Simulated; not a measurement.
**1T-TiS2 monolayer in a perpendicular field**

Aim: how the 1T-TiS2 monolayer screens a field along its normal, and what the field does to its bands. A positive field points along +c.

Program: an electronic-structure code. Level of theory: plane-wave DFT, PBE-D3(BJ), built-in PAW (set soft_1); PAW set soft_1. Results are calculated unless marked as measured.

## (1) The starting structure

The cell holds 3 atoms: 2 S and 1 Ti. Its edges and angles: a = 3.410 Å, b = 3.410 Å, c = 37.214 Å, α = 90.0°, β = 90.0°, γ = 120.0°. Vacuum lies along c.

## (2) Relaxing the slab

The starting cell is a guess, so the in-plane lattice and the atoms are relaxed first, with the slab cut off from its images along the normal.

input.yaml reads:

```yaml
crystal:
  lattice:
    - [3.41, 0.0, 0.0]
    - [-1.705, 2.9531466269, 0.0]
    - [0.0, 0.0, 37.2138828937]
  atoms:
    - { symbol: S, position: [0.6666666667, 0.3333333333, 0.4581623489] }
    - { symbol: Ti, position: [0.0, 0.0, 0.5] }
    - { symbol: S, position: [0.3333333333, 0.6666666667, 0.5418376511] }
  periodic: [true, true, false]
kpoints:
  mp_grid: { grid: [12, 12, 1] }
hamiltonian:
  xc: pbe
  dispersion: d3bj
  pseudopotentials: { kind: paw, paw: { folder: soft_1 } }
scf:
  occupations: { method: fermi_dirac, width: 0.05 }
  convergence: { dr2_threshold: 1.0e-09 }
relax:
  f_tol: 0.004
  max_steps: 90
  cell: {}
output:
  write_potential: true
  write_density: true
  volumetric_format: npy
```

The run is started by

```sh
dft run input.yaml --threads 2 --pin off --max-ram 3072MiB --backend cpu --events-out ev --progress --plain --runs-dir out
```

Numbers of over 12 decimals in the logs are rounded to 6 here.

Log:

```text
Warning: relax.cell: scf.convergence.dr2_threshold = 1e-9 eV is looser than the 1.74445050681e-10 eV advised for a relaxation that steers and ends on the stress (1e-10 eV for each atom of the cell: 3, times the square of relax.cell.stress_2d_tol = 0.05 N/m over 13.1 Å (the atoms' height at the walk's start and 5 Å past either face), 3.813e-2 GPa, over a crystal's default 0.05). What an SCF threshold leaves in a stress goes as its square root, and in the free energy as the threshold itself, and one threshold admits the most on a small cell: [figures from the program's tests cut] Set scf.convergence.dr2_threshold to 1.74445050681e-10 eV or tighter. [rest of the remark cut]
Engine: dft, aarch64-unknown-linux-gnu
Pseudopotentials: kind: paw
Pseudopotential: S, paw, valence charge 6, recommended cutoff 420 eV (normal), soft_1/S.paw
Pseudopotential: Ti, paw, valence charge 12, recommended cutoff 420 eV (normal), soft_1/Ti.paw
Functional definition: PBE
  parameter kappa = 0.804
  parameter beta = 0.066725
  exchange = pbe_x(kappa = kappa, mu = beta*pi^2/3)
  correlation = pbe_c(beta = beta)
Crystal: 3 atoms, lattice volume = 374.752 Å³
Basis set: ecut = 420 eV, 7349 PW (Γ), exchange–correlation on 48×48×500 points (8 copies of the dense FFT grid, shifted against one another)
Bands: 16, of which v1, the nominal top of the filled ones, is band 12 counted from 1 (11 counted from 0)
Symmetry: 12 space group operations
Space group: P-3m1 (ITA 164), of the structure as read, at distance tolerance 7.2e-5 Å
k-points: 19 of 144
Non-local potential: S, projectors of the file, l = 0: 2, l = 1: 2, l = 2: 1
Non-local potential: Ti, projectors of the file, l = 0: 3, l = 1: 2, l = 2: 3, l = 3: 1
PAW form: soft (Blöchl's): semilocal exchange-correlation on the pseudo side does not see the compensation charge
PAW one-centre angular grid: S, 110 points (default); XC on 64 Gauss nodes
PAW one-centre angular grid: Ti, 590 points (default); XC on 64 Gauss nodes
Initial density: superposition of atomic densities (neutral atoms: chi_scale 0, normalization atom)
Initial wavefunctions: pseudopotential atomic-orbital guess
Functional: x = pbe(κ = 0.804, μ = 0.219515), c = pbe(β = 0.066725)
SCF iter   1: F=—  HF=-4309.213019 eV  |F-HF|=—  |Δ(HF+E_count)|=         —  Δρ=2.98e-2  dr2=4.60e0  ethr=3.10e-3  ⟨swp⟩=16.7  Hψ=3130  notcnv=0
preconditioner: auto → Resta (q_TF=auto, 1.726 Å⁻¹)  ε∞=2.0  [insulator: Δε(μ)=0.712 eV  Ē_g=7.536 eV  σ=0.050 eV  W_gap=1.00  n_scr=20 (ndim 8)  ℏωp=7.7 eV  f_vac=0.800  D(μ)=0.00/eV (n_scr^D=0)  ε∞_Penn≈2.0  vacuum switching on, ρ_ref=4.1e-3 e/Å³]
SCF iter   2: F=—  HF=-4310.136639 eV  |F-HF|=—  |Δ(HF+E_count)|=   9.24e-1  Δρ=6.00e-2  dr2=2.82e1  ethr=3.10e-3  ⟨swp⟩=5.1  Hψ=1071  notcnv=0  recentre
preconditioner: auto → LDOS  [metal: Δε(μ)=0.025 eV  Ē_g=5.554 eV  σ=0.050 eV  W_gap=0.13  n_scr=20 (ndim 8)  ℏωp=7.7 eV  f_vac=0.803  D(μ)=2.93/eV (n_scr^D=14)  β→1.0]
SCF iter   3: F=—  HF=-4308.627608 eV  |F-HF|=—  |Δ(HF+E_count)|=    1.51e0  Δρ=1.98e-2  dr2=2.11e0  ethr=3.10e-3  ⟨swp⟩=4.3  Hψ=986  notcnv=0
SCF iter   4: F=—  HF=-4308.277631 eV  |F-HF|=—  |Δ(HF+E_count)|=   3.50e-1  Δρ=2.22e-3  dr2=2.12e-2  ethr=3.10e-3  ⟨swp⟩=3.5  Hψ=759  notcnv=0
SCF iter   5: F=—  HF=-4308.277818 eV  |F-HF|=—  |Δ(HF+E_count)|=   1.87e-4  Δρ=9.28e-4  dr2=4.13e-3  ethr=8.84e-5  ⟨swp⟩=3.3  Hψ=777  notcnv=0
SCF iter   6: F=—  HF=-4308.277462 eV  |F-HF|=—  |Δ(HF+E_count)|=   3.57e-4  Δρ=3.47e-4  dr2=6.30e-4  ethr=1.72e-5  ⟨swp⟩=2.7  Hψ=542  notcnv=0
SCF iter   7: F=—  HF=-4308.277444 eV  |F-HF|=—  |Δ(HF+E_count)|=   1.72e-5  Δρ=3.30e-5  dr2=8.28e-6  ethr=2.63e-6  ⟨swp⟩=2.4  Hψ=502  notcnv=0
SCF iter   8: F=—  HF=-4308.277438 eV  |F-HF|=—  |Δ(HF+E_count)|=   6.17e-6  Δρ=1.12e-5  dr2=6.05e-7  ethr=3.45e-8  ⟨swp⟩=3.5  Hψ=670  notcnv=0
SCF iter   9: F=—  HF=-4308.277351 eV  |F-HF|=—  |Δ(HF+E_count)|=   8.69e-5  Δρ=1.04e-6  dr2=7.95e-9  ethr=2.52e-9  ⟨swp⟩=3.3  Hψ=616  notcnv=0
SCF iter  10: F=—  HF=-4308.277351 eV  |F-HF|=—  |Δ(HF+E_count)|=   9.57e-9  Δρ=7.21e-7  dr2=2.10e-9  ethr=4.17e-12  ⟨swp⟩=13.7  Hψ=2710  notcnv=0
SCF iter  11: F=-4308.277351 eV  HF=-4308.277351 eV  |F-HF|=1.58e-10  |Δ(HF+E_count)|=  7.12e-10  Δρ=4.43e-8  dr2=2.59e-11  ethr=4.17e-12  ⟨swp⟩=9.9  Hψ=2004  notcnv=0
SCF 1 converged in 11 iterations: F = -4308.277351 eV  dr2 = 2.59e-11
  greatest PAW one-centre occupation: 0.999 electrons in one spin orbital (limit 2), on the Ti atom at site 1 (counted from 0), in its partial waves of l = 0
relax step   1: F+E_penalty+E_count = -4308.27735124 eV  Δ(F+E_penalty+E_count) = +0.000e0 eV  max|allowed force component| = 1.564e0 eV/Å  Δτ_max = 0.0000 Å  P = -4.190 N/m  Ω = 374.752 Å³  fix = [c, alpha, beta]  reactions: c -0.000 N/m  (11 SCF iters, accepted)
Crystal: 3 atoms, lattice volume = 376.245 Å³
Initial density: handed on by an earlier stage of this run
Initial wavefunctions: those handed on with the density
iter 1 solved again at ethr=1.13e-3 eV; its pass at ethr=3.10e-3 eV (dr2=2.71e-1 eV) is discarded
SCF iter   1: F=—  HF=-4308.520944 eV  |F-HF|=—  |Δ(HF+E_count)|=         —  Δρ=5.66e-3  dr2=3.24e-1  ethr=1.13e-3  ⟨swp⟩=1.8  Hψ=3196  notcnv=0
preconditioner: auto → LDOS  [insulator: Δε(μ)=0.485 eV  Ē_g=6.897 eV  σ=0.050 eV  W_gap=0.52  n_scr=20 (ndim 8)  ℏωp=7.7 eV  f_vac=0.821  D(μ)=0.40/eV (n_scr^D=4)  ε∞_Penn≈2.2  β→1.0]
SCF iter   2: F=—  HF=-4308.719255 eV  |F-HF|=—  |Δ(HF+E_count)|=   1.98e-1  Δρ=1.22e-2  dr2=1.61e0  ethr=1.13e-3  ⟨swp⟩=5.9  Hψ=907  notcnv=0  defer=2  recentre
preconditioner: auto → Resta (q_TF=auto, 1.725 Å⁻¹)  ε∞=2.1  [insulator: Δε(μ)=0.613 eV  Ē_g=7.440 eV  σ=0.050 eV  W_gap=1.00  n_scr=20 (ndim 8)  ℏωp=7.7 eV  f_vac=0.819  D(μ)=0.00/eV (n_scr^D=0)  ε∞_Penn≈2.1  vacuum switching on, ρ_ref=4.0e-3 e/Å³  β→0.5]
SCF iter   3: F=—  HF=-4308.472590 eV  |F-HF|=—  |Δ(HF+E_count)|=   2.47e-1  Δρ=1.39e-3  dr2=8.48e-3  ethr=1.13e-3  ⟨swp⟩=4.6  Hψ=914  notcnv=0
SCF iter   4: F=—  HF=-4308.472887 eV  |F-HF|=—  |Δ(HF+E_count)|=   2.97e-4  Δρ=5.25e-4  dr2=1.17e-3  ethr=3.53e-5  ⟨swp⟩=2.9  Hψ=668  notcnv=0
SCF iter   5: F=—  HF=-4308.472830 eV  |F-HF|=—  |Δ(HF+E_count)|=   5.73e-5  Δρ=3.83e-4  dr2=9.14e-4  ethr=4.89e-6  ⟨swp⟩=3.1  Hψ=691  notcnv=0
SCF iter   6: F=—  HF=-4308.472709 eV  |F-HF|=—  |Δ(HF+E_count)|=   1.21e-4  Δρ=8.45e-5  dr2=5.15e-5  ethr=3.81e-6  ⟨swp⟩=2.2  Hψ=394  notcnv=0
SCF iter   7: F=—  HF=-4308.472794 eV  |F-HF|=—  |Δ(HF+E_count)|=   8.45e-5  Δρ=1.93e-5  dr2=2.15e-6  ethr=2.15e-7  ⟨swp⟩=2.9  Hψ=598  notcnv=0
[...]
Crystal: 3 atoms, lattice volume = 370.911 Å³
Basis set: ecut = 420 eV, 7301 PW (Γ), exchange–correlation on 48×48×500 points (8 copies of the dense FFT grid, shifted against one another)
iter 1 solved again at ethr=1.14e-4 eV; its pass at ethr=3.10e-3 eV (dr2=2.73e-2 eV) is discarded
SCF iter   1: F=—  HF=-4308.516950 eV  |F-HF|=—  |Δ(HF+E_count)|=         —  Δρ=1.75e-3  dr2=2.48e-2  ethr=1.14e-4  ⟨swp⟩=2.1  Hψ=2998  notcnv=0
preconditioner: auto → LDOS  [insulator: Δε(μ)=0.389 eV  Ē_g=6.982 eV  σ=0.050 eV  W_gap=0.63  n_scr=20 (ndim 8)  ℏωp=7.7 eV  f_vac=0.813  D(μ)=0.43/eV (n_scr^D=4)  ε∞_Penn≈2.2  β→1.0]
SCF iter   2: F=—  HF=-4308.531798 eV  |F-HF|=—  |Δ(HF+E_count)|=   1.48e-2  Δρ=3.99e-3  dr2=1.51e-1  ethr=1.04e-4  ⟨swp⟩=4.1  Hψ=763  notcnv=0  recentre
SCF iter   3: F=—  HF=-4308.514159 eV  |F-HF|=—  |Δ(HF+E_count)|=   1.76e-2  Δρ=7.95e-4  dr2=4.54e-3  ethr=1.04e-4  ⟨swp⟩=4.3  Hψ=760  notcnv=0
SCF iter   4: F=—  HF=-4308.513880 eV  |F-HF|=—  |Δ(HF+E_count)|=   2.79e-4  Δρ=1.70e-4  dr2=1.63e-4  ethr=1.89e-5  ⟨swp⟩=2.6  Hψ=472  notcnv=0
SCF iter   5: F=—  HF=-4308.513843 eV  |F-HF|=—  |Δ(HF+E_count)|=   3.68e-5  Δρ=7.94e-5  dr2=1.54e-5  ethr=6.77e-7  ⟨swp⟩=3.4  Hψ=580  notcnv=0
SCF iter   6: F=—  HF=-4308.513827 eV  |F-HF|=—  |Δ(HF+E_count)|=   1.64e-5  Δρ=5.33e-5  dr2=8.99e-6  ethr=6.42e-8  ⟨swp⟩=3.2  Hψ=646  notcnv=0
SCF iter   7: F=—  HF=-4308.513829 eV  |F-HF|=—  |Δ(HF+E_count)|=   1.70e-6  Δρ=1.40e-5  dr2=6.52e-7  ethr=3.75e-8  ⟨swp⟩=3.2  Hψ=610  notcnv=0
SCF iter   8: F=—  HF=-4308.513739 eV  |F-HF|=—  |Δ(HF+E_count)|=   8.96e-5  Δρ=2.15e-6  dr2=1.43e-8  ethr=2.72e-9  ⟨swp⟩=3.3  Hψ=654  notcnv=0
SCF iter   9: F=-4308.513739 eV  HF=-4308.513739 eV  |F-HF|=4.01e-10  |Δ(HF+E_count)|=   4.15e-9  Δρ=3.49e-7  dr2=8.40e-10  ethr=4.17e-12  ⟨swp⟩=11.1  Hψ=3006  notcnv=0
SCF 3 converged in 9 iterations: F = -4308.513739 eV  dr2 = 8.40e-10
relax step   3: F+E_penalty+E_count = -4308.51373916 eV  Δ(F+E_penalty+E_count) = -4.104e-2 eV  max|allowed force component| = 5.555e-2 eV/Å  Δτ_max = 0.0663 Å  P = -0.765 N/m  Ω = 370.911 Å³  energy of the carried Pulay correction = +8.908e-5 eV  fix = [c, alpha, beta]  reactions: c -0.000 N/m  (9 SCF iters, accepted)
[...]
relax step   4: F+E_penalty+E_count = -4308.51653188 eV  Δ(F+E_penalty+E_count) = -2.793e-3 eV  max|allowed force component| = 2.426e-2 eV/Å  Δτ_max = 0.0042 Å  P = -0.261 N/m  Ω = 367.388 Å³  energy of the carried Pulay correction = +1.716e-4 eV  fix = [c, alpha, beta]  reactions: c -0.000 N/m  (7 SCF iters, accepted)
[...]
relax step   5: F+E_penalty+E_count = -4308.51688993 eV  Δ(F+E_penalty+E_count) = -3.581e-4 eV  max|allowed force component| = 2.127e-3 eV/Å  Δτ_max = 0.0008 Å  P = -0.004 N/m  Ω = 365.864 Å³  energy of the carried Pulay correction = +2.076e-4 eV  fix = [c, alpha, beta]  reactions: c -0.000 N/m  (7 SCF iters, accepted)
Initial wavefunctions: pseudopotential atomic-orbital guess (no wavefunctions were taken with the density)
iter 1 solved again at ethr=1.89e-7 eV; its pass at ethr=3.10e-3 eV (dr2=4.53e-5 eV) is discarded
SCF iter   1: F=—  HF=-4308.516723 eV  |F-HF|=—  |Δ(HF+E_count)|=         —  Δρ=9.95e-6  dr2=5.48e-8  ethr=1.89e-7  ⟨swp⟩=6.3  Hψ=4554  notcnv=0
preconditioner: auto → LDOS  [insulator: Δε(μ)=0.348 eV  Ē_g=7.006 eV  σ=0.050 eV  W_gap=0.70  n_scr=20 (ndim 8)  ℏωp=7.8 eV  f_vac=0.814  D(μ)=0.45/eV (n_scr^D=4)  ε∞_Penn≈2.2  β→1.0]
SCF iter   2: F=—  HF=-4308.516630 eV  |F-HF|=—  |Δ(HF+E_count)|=   9.26e-5  Δρ=4.75e-6  dr2=7.52e-8  ethr=2.28e-10  ⟨swp⟩=4.5  Hψ=901  notcnv=0
SCF iter   3: F=—  HF=-4308.516630 eV  |F-HF|=—  |Δ(HF+E_count)|=   1.74e-8  Δρ=4.21e-6  dr2=8.61e-8  ethr=2.28e-10  ⟨swp⟩=2.5  Hψ=582  notcnv=0
SCF iter   4: F=—  HF=-4308.516630 eV  |F-HF|=—  |Δ(HF+E_count)|=   1.28e-9  Δρ=1.29e-6  dr2=8.16e-9  ethr=2.28e-10  ⟨swp⟩=3.0  Hψ=514  notcnv=0
SCF iter   5: F=-4308.516630 eV  HF=-4308.516630 eV  |F-HF|=1.21e-9  |Δ(HF+E_count)|=  4.72e-10  Δρ=3.52e-7  dr2=4.69e-10  ethr=4.17e-12  ⟨swp⟩=14.2  Hψ=3172  notcnv=0
SCF 6 converged in 5 iterations: F = -4308.516630 eV  dr2 = 4.69e-10
relax step   6: F+E_penalty+E_count = -4308.51663044 eV  Δ(F+E_penalty+E_count) = +2.595e-4 eV  max|allowed force component| = 2.264e-3 eV/Å  Δτ_max = 0.0000 Å  P = +0.001 N/m  Ω = 365.864 Å³  fix = [c, alpha, beta]  reactions: c +0.000 N/m  stress off target by 7.78e-4 N/m on what of the cell is left free  SCF on the basis re-selected at this cell (its energy is not comparable with the rows above)  (5 SCF iters)
basis re-selected at this cell: Δ(F+E_penalty+E_count) = +2.595e-4 eV, ΔP = +0.005 N/m vs the last step (what re-selecting the basis moved, of the pressure what is left beyond the Pulay correction that the steps carried, after the strain that the cell walked since its last selection, with what the two solves' SCF thresholds leave and, on support functions, any second-order correction that the steps lacked; it is no m [...]
WARN: The output density's exchange-correlation potential varies sharply where the density is thin. Do not read a vacuum level from v_tot or v_xc, or from such a field of the output density. On a cell that repeats whose density bears no net charge and no dipole along the vacuum's axis use v_es (v_loc + v_h of the components); under efield.dipole_correction with no amplitude use v_es + v_field, which holds any externa [...]
SCF converged after 5 iterations
Free energy (F): -4308.516630 eV
Harris-Foulkes:  -4308.516630 eV  (|F-HF|=1.21e-9)
Internal energy: -4308.512778 eV  (E = F + TS)
E sigma→0 (E₀):  -4308.514704 eV
Entropy (-TS):   -0.003852 eV (-1.284 meV/atom)
Fermi energy:    -5.762596 eV
--- Per-component energies (eV) ---
  E_band       = -539.935221
  E_kinetic    = 490.467746
  E_local      = -43670.325679  (includes V_loc(G=0)·N_el)
  E_nonlocal   = 127.978951
  E_hartree    = 21506.978825
  E_xc         = -294.365714
  E_vxc        = -311.332329  (∫ρ·V_xc dr)
  E_paw        = -2257.809914  (= ΣΔE_a)
  E_vpaw       = -190.681389  (= ΣTr[D̂ρ^β])
  E_aug_tail   = -0.000073  (compensation charges beyond the density's cutoff)
  E_ewald      = 19789.395601
  E_disp       = -0.832521  (pairwise vdW)
  E_smearing   = -0.003852  (= −TS)
  E_closure    = -0.000000  (closes the sum)
  Σ components = -4308.516630   (vs F -4308.516630, Δ=0.00e0)
--- Forces (eV/Å), atoms counted from 1 ---
  atom   1  S      0.00000000     0.00000000    -0.00226389
  atom   2  Ti     0.00000000    -0.00000000     0.00000000
  atom   3  S      0.00000000    -0.00000000     0.00226389
  max |Σ_I F_I| component: 4.20e-30 eV/Å
--- 2D stress c σ (N/m, compression-positive) ---
        0.000778       0.000000       0.000000
        0.000000       0.000778       0.000000
        0.000000       0.000000       0.000000
  P = ½ c Tr σ = 0.0008 N/m
--- Band table (eV; the first three rows and the last of 19) ---
  k-point 0: bands = [... 8 lower, -8.4612, -7.2550, -5.6450, -5.6450, -5.2526, -5.2526, -4.6810, -2.0536]
  k-point 1: bands = [... 8 lower, -8.4325, -7.0287, -6.3791, -6.0673, -5.0845, -4.8470, -4.4989, -2.3543]
  k-point 2: bands = [... 8 lower, -8.3676, -7.5375, -6.7695, -6.5615, -5.1687, -4.4186, -4.1979, -2.7794]
  k-point 18: bands = [... 8 lower, -9.8322, -8.4632, -8.2007, -8.2007, -4.4991, -4.0738, -4.0738, -2.4395]
  the weakly bound empty levels are not read free of the cell's end (no_gap_told)
--- Relaxed structure (5 steps of the walk, 5 accepted, 1 SCFs on fresh bases) ---
  F+E_penalty+E_count = -4308.51663044 eV   max|allowed force component| = 2.264e-3 eV/Å   (the final SCF, on the basis selected at the relaxed cell)
  cell:  # Å, volume = 365.8641 Å³
    - [3.369319, 0, 0]
    - [-1.684659, 2.917915, 0]
    - [0, 0, 37.2138828937]
  atoms:
    - { symbol: S, position: [0.666667, 0.333333, 0.461525] }
    - { symbol: Ti, position: [0, 0, 0.5] }
    - { symbol: S, position: [0.333333, 0.666667, 0.538475] }
```

Elapsed: 25 s, on 2 threads of Arm Neoverse V1, shared host; peak memory 0.57 GiB.

The steps of the relaxation:

| step | energy less that of the first step (eV) | largest force component (eV/Å) | volume (Å³) |
| --- | --- | --- | --- |
| 1 | 0.0000 | 1.5640 | 374.75 |
| 2 | -0.1954 | 0.6447 | 376.25 |
| 3 | -0.2364 | 0.0555 | 370.91 |
| 4 | -0.2392 | 0.0243 | 367.39 |
| 5 | -0.2395 | 0.0021 | 365.86 |
| 6* | -0.2393 | 0.0023 | 365.86 |

Relaxation steps marked * repeat the geometry before them on a plane-wave basis chosen anew for their cell, so energy and pressure can jump there.

The run keeps the 12 symmetry operations that it works with, so distortions that break them were not tested.

| cell as run | before | after | change |
| --- | --- | --- | --- |
| a (Å) | 3.410 | 3.369 | -1.2 % |
| b (Å) | 3.410 | 3.369 | -1.2 % |

The atoms that moved most (Å, along periodic axes as changes of fractional coordinates times the final cell, across vacuum about the mean position):

| atom | dx | dy | dz | length |
| --- | --- | --- | --- | --- |
| S1 | 0.000 | 0.000 | 0.125 | 0.125 |
| S3 | 0.000 | 0.000 | -0.125 | 0.125 |

The relaxed structure:

```cif
data_structure
_symmetry_space_group_name_H-M 'P 1'
_symmetry_Int_Tables_number 1
_cell_length_a 3.3693
_cell_length_b 3.3693
_cell_length_c 37.2139
_cell_angle_alpha 90.000
_cell_angle_beta 90.000
_cell_angle_gamma 120.000
_cell_volume 365.86
loop_
_atom_site_label
_atom_site_type_symbol
_atom_site_fract_x
_atom_site_fract_y
_atom_site_fract_z
_atom_site_occupancy
S1 S 0.66667 0.33333 0.46153 1
Ti2 Ti 0.00000 0.00000 0.50000 1
S3 S 0.33333 0.66667 0.53847 1
```

This step gave:

* energy at zero smearing: -4308.5147 eV

The lattice constant a goes from 3.410 to 3.369 Å.

[end of part 1 of 2]

[Logs are printed without paths, hosts, clocks, repeated set-up lines and the standing remarks that a program may print on its own settings, such as how far it seeks lower states.]

[Hosts, paths, dates, database ids (printed as entryN), source tags and the programs' standing remarks are cut or masked in the printed files.]

[Maps of the electrostatic potential energy from the program leave out the sawtooth potential of an applied field or a dipole correction, so their vacuum need not be flat; planar profiles and work functions include it.]
